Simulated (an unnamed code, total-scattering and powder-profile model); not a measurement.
# The PDF of NaRhSO

Space group R3m (no. 160), a = 3.4396 Å, c = 18.8801 Å.

| site | atom | x | y | z |
| --- | --- | --- | --- | --- |
| 3a | Rh | 0 | 0 | 0.0030 |
| 3a | S | 0 | 0 | 0.2774 |
| 3a | Na | 2/3 | 1/3 | 0.1701 |
| 3a | O | 2/3 | 1/3 | 0.0565 |

The structure is made up (other elements in a known structure type) and was relaxed with DFT (PBE) in that symmetry; it need not be stable.

G(r) = 4πr[ρ(r) − ρ₀] is calculated in real space: each pair gives a Gaussian of variance (Ui + Uj)(1 − δ₂/r² + Qbroad²r²) and weight bi bj/⟨b⟩², damped by exp(−(Qdamp r)²/2) and cut at Qmax. Settings: X-ray weights (bi = Z), Uiso Rh 0.0099, S 0.0133, Na 0.0123, O 0.0139 Å², Qmax 27 Å⁻¹, Qdamp 0.04 Å⁻¹, Qbroad 0.02 Å⁻¹, δ₂ 1 Å², r up to 12.0 Å.

Q: Where are the maxima of G(r), and which pairs make the first ones?

| maximum (Å) | G (Å⁻²) | heaviest pairs near it |
| --- | --- | --- |
| 2.26 | 3.5 | Rh–S 2.276 Å, 3 per Rh on average; Rh–O 2.228 Å, 3 per Rh on average |
| 3.44 | 5.3 | Rh–Rh 3.440 Å, 6 per Rh on average |
| 4.10 | -0.1 | Rh–S 4.124 Å, 3 per Rh on average; Rh–O 4.098 Å, 3 per Rh on average; Na–O 4.053 Å, 6 per Na on average |

Weights bi bj/⟨b⟩² an atom pair: Rh–Rh 5.06, Rh–S 1.80, Rh–Na 1.24, Rh–O 0.90, S–S 0.64, S–Na 0.44, S–O 0.32, Na–Na 0.30, Na–O 0.22, O–O 0.16.

Further pairs under 3.3 Å, not among the heaviest above: Na–O 2.145 Å, 1 per Na; S–Na 2.837 Å, 3 per S; S–O 2.906 Å, 3 per S; Rh–Na 3.138 Å, 1 per Rh.

Maxima of clear prominence from the shortest distance on, r in Å (G in Å⁻²): 2.26 (3.5), 3.44 (5.3), 4.10 (-0.1), 4.63 (-0.3), 5.35 (0.6), 6.04 (1.9), 6.71 (2.0), 7.44 (1.3), 8.18 (2.8), 9.08 (2.8), 9.56 (1.4), 10.66 (3.9).

```json
{"r (Å)": "0.90", "G (Å⁻²)": "-0.70"}
{"r (Å)": "1.10", "G (Å⁻²)": "-0.86"}
{"r (Å)": "1.20", "G (Å⁻²)": "-0.93"}
{"r (Å)": "1.40", "G (Å⁻²)": "-1.09"}
{"r (Å)": "1.50", "G (Å⁻²)": "-1.17"}
{"r (Å)": "1.70", "G (Å⁻²)": "-1.32"}
{"r (Å)": "1.80", "G (Å⁻²)": "-1.37"}
{"r (Å)": "2.00", "G (Å⁻²)": "-0.57"}
{"r (Å)": "2.20", "G (Å⁻²)": "3.08"}
{"r (Å)": "2.30", "G (Å⁻²)": "3.20"}
{"r (Å)": "2.50", "G (Å⁻²)": "-0.72"}
{"r (Å)": "2.60", "G (Å⁻²)": "-1.52"}
{"r (Å)": "2.80", "G (Å⁻²)": "-1.21"}
{"r (Å)": "3.00", "G (Å⁻²)": "-1.23"}
{"r (Å)": "3.10", "G (Å⁻²)": "-1.15"}
{"r (Å)": "3.30", "G (Å⁻²)": "2.38"}
{"r (Å)": "3.40", "G (Å⁻²)": "4.96"}
{"r (Å)": "3.60", "G (Å⁻²)": "2.06"}
{"r (Å)": "3.70", "G (Å⁻²)": "-0.12"}
{"r (Å)": "3.90", "G (Å⁻²)": "-1.13"}
{"r (Å)": "4.10", "G (Å⁻²)": "-0.10"}
{"r (Å)": "4.20", "G (Å⁻²)": "-0.57"}
{"r (Å)": "4.40", "G (Å⁻²)": "-1.67"}
{"r (Å)": "4.50", "G (Å⁻²)": "-1.04"}
{"r (Å)": "4.70", "G (Å⁻²)": "-0.56"}
{"r (Å)": "4.80", "G (Å⁻²)": "-1.57"}
{"r (Å)": "5.00", "G (Å⁻²)": "-2.26"}
{"r (Å)": "5.20", "G (Å⁻²)": "-0.47"}
{"r (Å)": "5.30", "G (Å⁻²)": "0.46"}
{"r (Å)": "5.50", "G (Å⁻²)": "-0.64"}
{"r (Å)": "5.60", "G (Å⁻²)": "-1.63"}
{"r (Å)": "5.80", "G (Å⁻²)": "-0.65"}
{"r (Å)": "6.00", "G (Å⁻²)": "1.88"}
{"r (Å)": "6.10", "G (Å⁻²)": "1.78"}
{"r (Å)": "6.30", "G (Å⁻²)": "0.04"}
{"r (Å)": "6.40", "G (Å⁻²)": "-0.59"}
{"r (Å)": "6.60", "G (Å⁻²)": "1.37"}
{"r (Å)": "6.70", "G (Å⁻²)": "2.01"}
{"r (Å)": "6.90", "G (Å⁻²)": "0.44"}
{"r (Å)": "7.10", "G (Å⁻²)": "-1.76"}
{"r (Å)": "7.20", "G (Å⁻²)": "-1.01"}
{"r (Å)": "7.40", "G (Å⁻²)": "1.22"}
{"r (Å)": "7.50", "G (Å⁻²)": "1.05"}
{"r (Å)": "7.70", "G (Å⁻²)": "-0.85"}
{"r (Å)": "7.90", "G (Å⁻²)": "-0.12"}
{"r (Å)": "8.00", "G (Å⁻²)": "0.86"}
{"r (Å)": "8.20", "G (Å⁻²)": "2.75"}
{"r (Å)": "8.30", "G (Å⁻²)": "1.47"}
{"r (Å)": "8.50", "G (Å⁻²)": "-1.20"}
{"r (Å)": "8.60", "G (Å⁻²)": "-0.90"}
{"r (Å)": "8.80", "G (Å⁻²)": "-0.81"}
{"r (Å)": "9.00", "G (Å⁻²)": "1.95"}
{"r (Å)": "9.10", "G (Å⁻²)": "2.78"}
{"r (Å)": "9.30", "G (Å⁻²)": "-0.89"}
{"r (Å)": "9.40", "G (Å⁻²)": "-0.69"}
{"r (Å)": "9.60", "G (Å⁻²)": "1.16"}
{"r (Å)": "9.70", "G (Å⁻²)": "-0.98"}
{"r (Å)": "9.90", "G (Å⁻²)": "-4.19"}
{"r (Å)": "10.10", "G (Å⁻²)": "-1.08"}
{"r (Å)": "10.20", "G (Å⁻²)": "0.93"}
{"r (Å)": "10.40", "G (Å⁻²)": "2.69"}
{"r (Å)": "10.50", "G (Å⁻²)": "3.08"}
{"r (Å)": "10.70", "G (Å⁻²)": "3.72"}
{"r (Å)": "10.90", "G (Å⁻²)": "-0.18"}
{"r (Å)": "11.00", "G (Å⁻²)": "-2.14"}
{"r (Å)": "11.20", "G (Å⁻²)": "-3.50"}
{"r (Å)": "11.30", "G (Å⁻²)": "-3.51"}
{"r (Å)": "11.50", "G (Å⁻²)": "-2.93"}
{"r (Å)": "11.60", "G (Å⁻²)": "-2.46"}
{"r (Å)": "11.80", "G (Å⁻²)": "-1.33"}
```

The run (unnamed code, cell relaxation, PBE, NaRhSO, 4 atoms, k-mesh 10×10×10, cutoff 420 eV) took 37 s on 4 threads of Intel Xeon Platinum 8259CL at 2.50GHz (Skylake/Cascade Lake), shared host.

[Logs are printed without paths, hosts, clocks, repeated set-up lines and the standing remarks that a program may print on its own settings, such as how far it seeks lower states.]

[A formula made up here can match a known compound.]
